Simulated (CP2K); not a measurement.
**Near-edge X-ray absorption of phenol by TDDFT**

Where do the core excitations of phenol lie (C K edge), and which settings decide that?

Method: linear-response TDDFT with core-valence separation, all-electron GAPW, in CP2K 2026.2.

Most raw output is cut from this account.

### Step 1. The starting structure

Bond lengths: O1–C2 1.364 Å, C2–C3 1.390 Å, C3–C4 1.395 Å, C4–C5 1.395 Å, C5–C6 1.396 Å, C2–C7 1.392 Å, C6–C7 1.396 Å, O1–H8 0.971 Å, C3–H9 1.086 Å, C4–H10 1.087 Å, C5–H11 1.087 Å, C6–H12 1.087 Å, C7–H13 1.085 Å. Angles: O1–C2–C3 117.8°, O1–C2–C7 121.4°, C3–C2–C7 120.9°, C2–O1–H8 108.5°, C2–C3–C4 119.7°, C2–C3–H9 120.0°, C4–C3–H9 120.3°, C3–C4–C5 119.9°, C3–C4–H10 119.9°, C5–C4–H10 120.1°, C4–C5–C6 120.0°, C4–C5–H11 119.9°, C6–C5–H11 120.0°, C5–C6–C7 120.1°.

### Step 2. Geometry

The start structure is a rough guess, built from the bonding pattern.

Contents of run.inp:

```
&GLOBAL
  PROJECT mol
  RUN_TYPE GEO_OPT
  PRINT_LEVEL LOW
  PREFERRED_DIAG_LIBRARY SCALAPACK
&END GLOBAL
&MOTION
  &GEO_OPT
    OPTIMIZER BFGS
    MAX_ITER 60
    MAX_FORCE 6.0E-4
    MAX_DR 6.0E-3
    RMS_DR 3.0E-3
  &END GEO_OPT
&END MOTION
&FORCE_EVAL
  &DFT
    BASIS_SET_FILE_NAME BASIS_MOLOPT_UZH
    POTENTIAL_FILE_NAME POTENTIAL_UZH
    CHARGE 0
    &MGRID
      CUTOFF 320
      REL_CUTOFF 40
    &END MGRID
    &SCF
      EPS_SCF 1.0E-6
      MAX_SCF 60
    &END SCF
    &XC
      &XC_FUNCTIONAL PBE
      &END XC_FUNCTIONAL
    &END XC
  &END DFT
  &SUBSYS
    &CELL
      ABC 13 13 13
      PERIODIC XYZ
    &END CELL
    &TOPOLOGY
      &CENTER_COORDINATES
      &END CENTER_COORDINATES
    &END TOPOLOGY
    &COORD
      O     2.438300   -0.394200   -0.341700
      C     1.101900   -0.192000   -0.160600
      C     0.234200   -1.204000   -0.555900
      C    -1.140500   -1.038900   -0.388900
      C    -1.637600    0.137800    0.172500
      C    -0.759900    1.149200    0.566800
      C     0.616500    0.985900    0.400500
      H     2.914000    0.389600   -0.022300
      H     0.627600   -2.117500   -0.992300
      H    -1.822500   -1.827100   -0.696300
      H    -2.709100    0.266400    0.302700
      H    -1.150000    2.064700    1.003900
      H     1.287100    1.780200    0.711500
    &END COORD
    &KIND O
      BASIS_SET TZV2P-MOLOPT-PBE-GTH-q6
      POTENTIAL GTH-PBE-q6
    &END KIND
    &KIND C
      BASIS_SET TZV2P-MOLOPT-PBE-GTH-q4
      POTENTIAL GTH-PBE-q4
    &END KIND
    &KIND H
      BASIS_SET TZV2P-MOLOPT-PBE-GTH-q1
      POTENTIAL GTH-PBE-q1
    &END KIND
  &END SUBSYS
&END FORCE_EVAL
```

Run with:

```sh
$ OMP_NUM_THREADS=4 cp2k.psmp -i run.inp -o run.out
```

The job ended after 86 s (4 threads of Arm Neoverse V2, shared host; peak memory 1.2 GiB).

The optimisation converged. Bond lengths (Å): O1–C2 1.379, C2–C3 1.400, C2–C7 1.400, C3–C4 1.396, C4–C5 1.400, C5–C6 1.398, C6–C7 1.397, O–H 0.973, C–H 1.089 to 1.092.

### Step 3. C K edge, PBEh(45%), aug-cc-pVDZ

One atom of each bonding pattern is excited: C2 (bonded to 2 C and O), C3 (bonded to 2 C and H), C4 (bonded to 2 C and H) and C5 (bonded to 2 C and H). In this conformer some atoms with the same bonds differ in their surroundings; their lines aren't computed.

Contents of run.inp:

```
&GLOBAL
  PROJECT mol
  RUN_TYPE ENERGY
  PRINT_LEVEL LOW
  PREFERRED_DIAG_LIBRARY SCALAPACK
&END GLOBAL
&FORCE_EVAL
  &DFT
    BASIS_SET_FILE_NAME EMSL_BASIS_SETS
    POTENTIAL_FILE_NAME POTENTIAL
    AUTO_BASIS RI_XAS MEDIUM
    CHARGE 0
    &MGRID
      CUTOFF 300
      REL_CUTOFF 50
      NGRIDS 5
    &END MGRID
    &QS
      METHOD GAPW
    &END QS
    &POISSON
      PERIODIC NONE
      PSOLVER WAVELET
    &END POISSON
    &SCF
      SCF_GUESS ATOMIC
      EPS_SCF 1.0E-07
      MAX_SCF 60
    &END SCF
    &XC
      &XC_FUNCTIONAL
        &HYB_GGA_XC_PBEH
          _BETA 0.45
        &END HYB_GGA_XC_PBEH
      &END XC_FUNCTIONAL
      &HF
        FRACTION 0.45
        &MEMORY
          MAX_MEMORY 6000
        &END MEMORY
      &END HF
    &END XC
    &XAS_TDP
      &DONOR_STATES
        DEFINE_EXCITED BY_INDEX
        ATOM_LIST 2 3 4 5
        STATE_TYPES 1s 1s 1s 1s
        N_SEARCH 7
        LOCALIZE
      &END DONOR_STATES
      TAMM_DANCOFF T
      N_EXCITED 30
      GRID C 150 200
      &KERNEL
        RI_REGION 3
        &XC_FUNCTIONAL
          &HYB_GGA_XC_PBEH
            _BETA 0.45
          &END HYB_GGA_XC_PBEH
        &END XC_FUNCTIONAL
        &EXACT_EXCHANGE
          FRACTION 0.45
        &END EXACT_EXCHANGE
      &END KERNEL
    &END XAS_TDP
    &LOCALIZE
    &END LOCALIZE
  &END DFT
  &SUBSYS
    &CELL
      ABC 14 14 14
      PERIODIC NONE
    &END CELL
    &TOPOLOGY
      &CENTER_COORDINATES
      &END CENTER_COORDINATES
    &END TOPOLOGY
    &COORD
      O     2.455066   -0.393428   -0.355547
      C     1.105488   -0.188390   -0.162803
      C     0.232012   -1.209105   -0.557007
      C    -1.142463   -1.037197   -0.385478
      C    -1.653354    0.138858    0.175897
      C    -0.771582    1.149028    0.569868
      C     0.606365    0.990063    0.403889
      H     2.933232    0.387361   -0.025623
      H     0.640781   -2.119669   -0.993709
      H    -1.821022   -1.832257   -0.695462
      H    -2.727173    0.264883    0.305460
      H    -1.153351    2.070305    1.009710
      H     1.296001    1.779547    0.710805
    &END COORD
    &KIND O
      BASIS_SET aug-cc-pVDZ
      POTENTIAL ALL
    &END KIND
    &KIND C
      BASIS_SET aug-cc-pVDZ
      POTENTIAL ALL
    &END KIND
    &KIND H
      BASIS_SET aug-cc-pVDZ
      POTENTIAL ALL
    &END KIND
  &END SUBSYS
&END FORCE_EVAL
```

Wall time 71 s (4 threads); peak memory 2.8 GiB.

215 basis functions. The leading line of an atom is its first one with 35 % of the strongest within 2.5 eV of its lowest line over the strength cut. The first lines with a strength over 0.0015, states within 0.01 eV together:

```
                    atom  energy (eV)  states  strength, one atom
C2 (bonded to 2 C and O)       283.18       1              0.0624
                               285.96       1              0.0055
                               286.61       1              0.0107
                               286.99       1              0.0017
                               287.34       1              0.0058
                               288.33       1              0.0039
                               288.92       1              0.0019
C3 (bonded to 2 C and H)       281.48       1              0.0475
                               284.31       1              0.0091
                               284.75       1              0.0023
                               285.19       1              0.0019
                               285.59       1              0.0019
                               285.95       1              0.0020
                               286.00       1              0.0031
C4 (bonded to 2 C and H)       281.41       1              0.0535
                               284.33       1              0.0108
                               285.94       1              0.0017
                               286.11       1              0.0041
                               287.13       1              0.0064
                               288.06       1              0.0048
                               288.61       1              0.0016
C5 (bonded to 2 C and H)       281.66       1              0.0510
                               284.06       1              0.0099
                               285.86       1              0.0025
                               285.94       1              0.0016
                               286.79       1              0.0042
                               286.95       1              0.0051
                               288.15       2              0.0079
```

On this uncorrected scale the thresholds (GW2X ionisation energy less its shift, from the run below) lie at C2 287.8, C3 286.0, C4 286.2 and C5 285.9 eV; lines above them are discretised continuum.

Broadened with Gaussians of full width 0.5 eV, alike atoms added (oscillator strength per eV; rows of zeros left out):

```
E (eV)    sum     C2     C3     C4
280.75  0.001  0.000  0.000  0.001
281.00  0.023  0.000  0.007  0.016
281.25  0.140  0.000  0.049  0.076
281.50  0.252  0.000  0.089  0.091
281.75  0.156  0.000  0.041  0.028
282.00  0.034  0.000  0.005  0.002
282.25  0.002  0.000  0.000  0.000
282.50  0.001  0.001  0.000  0.000
282.75  0.016  0.016  0.000  0.000
283.00  0.083  0.083  0.000  0.000
283.25  0.111  0.110  0.001  0.000
283.50  0.039  0.037  0.001  0.000
283.75  0.011  0.003  0.001  0.001
284.00  0.030  0.000  0.006  0.006
284.25  0.048  0.000  0.017  0.019
284.50  0.032  0.000  0.014  0.015
284.75  0.012  0.000  0.007  0.003
285.00  0.010  0.000  0.005  0.002
285.25  0.011  0.000  0.005  0.003
285.50  0.014  0.001  0.006  0.002
285.75  0.030  0.006  0.009  0.006
286.00  0.041  0.010  0.011  0.013
286.25  0.028  0.009  0.006  0.010
286.50  0.032  0.018  0.005  0.003
286.75  0.046  0.018  0.009  0.003
287.00  0.053  0.010  0.015  0.012
287.25  0.050  0.012  0.016  0.015
287.50  0.043  0.009  0.021  0.008
287.75  0.043  0.004  0.022  0.009
288.00  0.048  0.005  0.011  0.015
288.25  0.046  0.009  0.004  0.013
288.50  0.034  0.011  0.002  0.012
288.75  0.035  0.019  0.001  0.012
289.00  0.038  0.026  0.003  0.008
289.25  0.041  0.018  0.011  0.005
289.50  0.084  0.018  0.028  0.006
289.75  0.110  0.018  0.026  0.021
```

### Step 4. GW2X correction, C K edge

Changed: GW2X switched on. The orbitals of the earlier run with this functional and basis are copied in, so most of the SCF is skipped.

Changes to run.inp since step 3:

```diff
@@ -25,3 +25,3 @@
     &SCF
-      SCF_GUESS ATOMIC
+      SCF_GUESS RESTART
       EPS_SCF 1.0E-07
@@ -64,2 +64,4 @@
       &END KERNEL
+      &GW2X
+      &END GW2X
     &END XAS_TDP
```

Wall time 31 s (4 threads); peak memory 3 GiB.

The closing ENERGY line (-305.585 Ha) differs from the SCF total energy (-307.178 Ha); it is printed after the GW2X step and isn't used here.

Against PBEh(45%) in aug-cc-pVDZ, the leading lines move by +5.68 eV (C2, to 288.86), +5.74 eV (C3, to 287.22), +5.77 eV (C4, to 287.18) and +5.75 eV (C5, to 287.41).

```csv
atom,GW2X shift (eV),core ionisation energy (eV),leading line (eV),term value (eV)
C2,5.68,293.51,288.86,4.65
C3,5.74,291.73,287.22,4.51
C4,5.77,291.96,287.18,4.78
C5,5.75,291.69,287.41,4.28
```

### Step 5. Another basis, C K edge

Changed: basis from aug-cc-pVDZ to 6-311G**.

Changes to run.inp since step 3:

```diff
@@ -93,3 +93,3 @@
     &KIND O
-      BASIS_SET aug-cc-pVDZ
+      BASIS_SET 6-311G**
       POTENTIAL ALL
@@ -97,3 +97,3 @@
     &KIND C
-      BASIS_SET aug-cc-pVDZ
+      BASIS_SET 6-311G**
       POTENTIAL ALL
@@ -101,3 +101,3 @@
     &KIND H
-      BASIS_SET aug-cc-pVDZ
+      BASIS_SET 6-311G**
       POTENTIAL ALL
```

Elapsed: 40 s, on 4 threads; peak memory 2 GiB; 95 s of CPU time.

Against PBEh(45%) in aug-cc-pVDZ, the leading lines move by -0.20 eV (C2, to 282.98), -0.22 eV (C3, to 281.26), -0.25 eV (C4, to 281.16) and -0.23 eV (C5, to 281.43); the strength of C2's goes from 0.0624 to 0.0651. The next line of C2 over the strength cut lies 3.43 eV higher, against 2.78.

```csv
atom,energy (eV),states,"strength, one atom"
C2 (bonded to 2 C and O),282.98,1,0.0651
,286.41,1,0.0182
,286.99,1,0.0097
,288.48,1,0.0034
C3 (bonded to 2 C and H),281.26,1,0.0491
,284.71,1,0.0202
,286.38,1,0.0060
,287.41,1,0.0058
C4 (bonded to 2 C and H),281.16,1,0.0553
,284.68,1,0.0206
,286.77,1,0.0034
,287.19,1,0.0020
C5 (bonded to 2 C and H),281.43,1,0.0526
,284.44,1,0.0192
,286.03,1,0.0019
,286.51,1,0.0033
```

### Step 6. Another input, C K edge

In this try the input is made faulty on purpose, to show what that does.

Changes to run.inp since step 3:

```diff
@@ -25,3 +25,3 @@
     &SCF
-      SCF_GUESS ATOMIC
+      SCF_GUESS RESTART
       EPS_SCF 1.0E-07
@@ -51,3 +51,3 @@
       TAMM_DANCOFF T
-      N_EXCITED 30
+      N_EXCITED 2
       GRID C 150 200
```

It took 30 s on 4 threads; peak memory 2.8 GiB; 87 s of CPU time.

The input has a fault: far too few excited states. Against PBEh(45%) in aug-cc-pVDZ, the leading lines stay where they were.

```csv
atom,energy (eV),states,"strength, one atom"
C2 (bonded to 2 C and O),283.18,1,0.0624
C3 (bonded to 2 C and H),281.48,1,0.0475
C4 (bonded to 2 C and H),281.41,1,0.0535
C5 (bonded to 2 C and H),281.66,1,0.0510
```

### Step 7. The C K edge level by level

```csv
level,exact exchange (%),C2 (eV),C3 (eV),C4 (eV),C5 (eV)
PBEh(45%),45,283.18,281.48,281.41,281.66
PBEh(45%) + GW2X,45,288.86,287.22,287.18,287.41
```

Leading lines.

### Step 8. Outcome

| Item | Value |
| --- | --- |
| C 1s ionisation energy, PBEh(45%) + GW2X | C2 293.51, C3 291.73, C4 291.96 and C5 291.69 eV |
| C K edge, leading lines, PBEh(45%) + GW2X | C2 288.86 eV, C3 287.22 eV, C4 287.18 eV and C5 287.41 eV |

**Reading.** At PBEh(45%) + GW2X the leading lines run from C4 (bonded to 2 C and H) to C2 (bonded to 2 C and O) over 1.68 eV. Not shown: PBE at the C K edge, which gave a spurious low root or one that runs against the share of exact exchange. Lines are vertical, at one geometry, with no vibrational structure. GW2X ionisation energies and lines can be off by 1 to 2 eV either way, and a good line position may hide errors that cancel. Atoms with the same bonds but other surroundings in this conformer are left out. These values hold no scalar relativity, about 0.1 eV for C 1s. Rydberg lines, and the discretised continuum above threshold, depend on the basis and the box.

[Logs are printed without paths, hosts, clocks, repeated set-up lines and the standing remarks that a program may print on its own settings, such as how far it seeks lower states.]

[Hosts, paths, dates, database ids (printed as entryN), source tags and the programs' standing remarks are cut or masked in the printed files.]
